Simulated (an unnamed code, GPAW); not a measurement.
# 1T-NiTe2 monolayer in an electric field, part 3 of 3

Aim: the dipole that a field along the normal induces in 1T-NiTe2 monolayer.

GPAW 26.7.0 and the unnamed code; unnamed-code plane waves; layer without images along its normal, relaxation of atoms and in-plane cell (the session's first sound run).

So far. Step 8 (Field on): The dipole is now 0.0383 e Å, against -0.0011 in the run without a field. Step 9 (In a field): The dipole is now 0.0766 e Å, against -0.0011 in the run without a field.

## Step 10: Field on

run.py reads:

```python
import json
import numpy as np
from ase import Atoms
from gpaw import GPAW, PW
from gpaw.external import ConstantElectricField

slab = Atoms(
    ['Te', 'Ni', 'Te'],
    positions=[
        [1.87958, 1.08518, 9.00000],
        [0.00000, -0.00000, 10.38558],
        [-0.00000, 2.17035, 11.77115]],
    cell=[[3.75916, 0.0, -0.0], [-1.87958, 3.25553, 0.0], [-0.0, 0.0, 20.7712]],
    pbc=[True, True, False])

slab.calc = GPAW(mode=PW(400), xc='PBE', kpts={'size': (9, 9, 1), 'gamma': True},
                 occupations={'name': 'fermi-dirac', 'width': 0.05}, nbands='140%',
                 convergence={'density': 1e-05}, maxiter=200,
                 poissonsolver={'dipolelayer': 'xy'},
                 external=ConstantElectricField(0.3, [0, 0, 1]),
                 symmetry={'tolerance': 1e-3}, txt='slab.txt')
result = {}
energy = slab.get_potential_energy()
fermi = slab.calc.get_fermi_level()
v = slab.calc.get_electrostatic_potential().mean((0, 1)) - fermi
n = slab.calc.get_pseudo_density().mean((0, 1))
L = slab.cell[2, 2]
z = np.arange(len(v)) * L / len(v)
low, high = slab.positions[:, 2].min(), slab.positions[:, 2].max()
below, above = np.interp([low - 6.8, high + 6.8], z, v)
slopes = [np.interp(x, z, np.gradient(v, z)) for x in (low - 6.8, high + 6.8)]
eps = np.array([[slab.calc.get_eigenvalues(k, s) for k in range(len(slab.calc.get_ibz_k_points()))]
                for s in range(slab.calc.get_number_of_spins())]) - fermi
top, bottom = eps[eps < 0].max(), eps[eps > 0].min()
dipole = slab.get_dipole_moment()[2]
print(f'energy {energy:.4f} eV, Fermi level {fermi:.4f} eV, dipole {dipole:.5f} e A')
print(f'potential 6.8 A off the faces, from the Fermi level: lower {below:.4f} eV, upper {above:.4f} eV')
print(f'slope of the potential there: lower {slopes[0]:.5f}, upper {slopes[1]:.5f} eV/A')
print(f'nearest levels on the mesh: {top:.4f} and {bottom:.4f} eV')
print('magnetic moment', round(slab.get_magnetic_moment(), 3))
result.update(energy=energy, fermi=fermi, dipole=dipole, below=below, above=above, slopes=slopes, edges=[top, bottom],
              z=z.tolist(), v=v.tolist(), n=n.tolist(), positions=slab.positions.tolist(),
              forces=slab.get_forces(apply_constraint=False).tolist(), moments=slab.get_magnetic_moments().tolist())
json.dump(result, open('result.json', 'w'))
```

On the command line:

```sh
> OMP_NUM_THREADS=1 OPENBLAS_NUM_THREADS=1 python run.py
```

The electrostatic potential energy of an electron (without an applied field's), less the Fermi level, planar mean by z:

```
z (Å)  electrostatic potential energy of an electron (without an applied field's), less the Fermi level, planar mean (eV)
  0.0                                                                                                                4.49
  0.5                                                                                                                5.34
  1.0                                                                                                                5.34
  1.5                                                                                                                5.34
  2.0                                                                                                                5.34
  2.5                                                                                                                5.34
  3.0                                                                                                                5.34
  3.5                                                                                                                5.34
  4.0                                                                                                                5.34
  4.5                                                                                                                5.34
  5.0                                                                                                                5.33
  5.5                                                                                                                5.33
  6.0                                                                                                                5.31
  6.5                                                                                                                5.25
  7.0                                                                                                                5.03
  7.5                                                                                                                4.26
  8.0                                                                                                                1.48
  8.5                                                                                                               -7.48
  9.0                                                                                                               -17.9
  9.5                                                                                                               -9.36
 10.0                                                                                                               -6.09
 10.5                                                                                                               -7.90
 11.0                                                                                                               -6.27
 11.5                                                                                                               -15.2
 12.0                                                                                                               -15.8
 12.5                                                                                                               -3.52
 13.0                                                                                                                1.74
 13.5                                                                                                                3.16
 14.0                                                                                                                3.51
 14.5                                                                                                                3.60
 15.0                                                                                                                3.63
 15.5                                                                                                                3.63
 16.0                                                                                                                3.63
 16.5                                                                                                                3.64
 17.0                                                                                                                3.64
 17.5                                                                                                                3.64
 18.0                                                                                                                3.63
 18.5                                                                                                                3.63
 19.0                                                                                                                3.63
 19.5                                                                                                                3.63
 20.0                                                                                                                3.63
 20.5                                                                                                                3.87
```

The dipole is now 0.115 e Å, against -0.0011 in the run without a field.

## Step 11: The series

The members are put on one axis.

This step: induced dipole against applied field (GPAW 26.7.0).

Dipole along the normal against field:

```
field (V/Å)  dipole along the normal (e·Å)
     -0.200                        -0.0766
     -0.100                        -0.0383
     -0.050                        -0.0191
      0.000                       -0.00111
      0.050                         0.0191
      0.100                         0.0383
      0.200                         0.0766
      0.300                          0.115
```

## Step 12: A changed run

One more run, with changed settings.

This step: GPAW, PAW setups; slab in vacuum (GPAW 26.7.0).

Edit run.py of step 10 so:

```diff
@@ -4,3 +4,2 @@
 from gpaw import GPAW, PW
-from gpaw.external import ConstantElectricField
 
@@ -15,7 +14,6 @@
 
-slab.calc = GPAW(mode=PW(400), xc='PBE', kpts={'size': (9, 9, 1), 'gamma': True},
+slab.calc = GPAW(mode=PW(400), xc='PBE', kpts={'size': (1, 1, 1), 'gamma': True},
                  occupations={'name': 'fermi-dirac', 'width': 0.05}, nbands='140%',
-                 convergence={'density': 1e-05}, maxiter=200,
+                 convergence={'density': 1e-05}, maxiter=100,
                  poissonsolver={'dipolelayer': 'xy'},
-                 external=ConstantElectricField(0.3, [0, 0, 1]),
                  symmetry={'tolerance': 1e-3}, txt='slab.txt')
```

The run finished. A setting was moved off its sound value on purpose, so it serves as a test and not as the result.

The fault put into the input: one k-point (kpts = [1, 1]).

Side by side:

```
                quantity  this run  sound run  difference
upper work function (eV)    5.3489     4.4781       0.871
lower work function (eV)    5.3414     4.4706       0.871
```

The two runs differ clearly in the lower work function: 5.34 eV against 4.47 eV.

## Step 13: Outcome

```yaml
work_function_upper_and_lower_face: 4.478 and 4.471 eV
dipole_along_the_normal: -0.0011 e Å, near the numerical noise
induced_dipole_per_field: 0.383 e Å per V/Å
out_of_plane_polarisability_per_area_alpha_eps_0_a: 5.67 Å
```

In words: The field induces 0.383 e Å per V/Å, a polarisable thickness α/(ε0 A) of 5.67 Å beside 2.77 Å between the outermost nuclei. A perfect conductor would give the distance between its two image planes; a dielectric of thickness t gives t(1 - 1/ε). The induced dipole is linear in the field over this range. The small printed dipole stands for a step of 16 meV from the lower to the upper face, and the probes find 7.5 meV; values this small are near the numerical noise of both. The runs had no spin polarisation, so a magnetic state, which thin layers of d-metal atoms can have, wasn't tested. The layer's cell and atoms come from the relaxation; spin-orbit coupling and temperature are left out.

[Logs are printed without paths, hosts, clocks, repeated set-up lines and the standing remarks that a program may print on its own settings, such as how far it seeks lower states.]

[Hosts, paths, dates, database ids (printed as entryN), source tags and the programs' standing remarks are cut or masked in the printed files.]
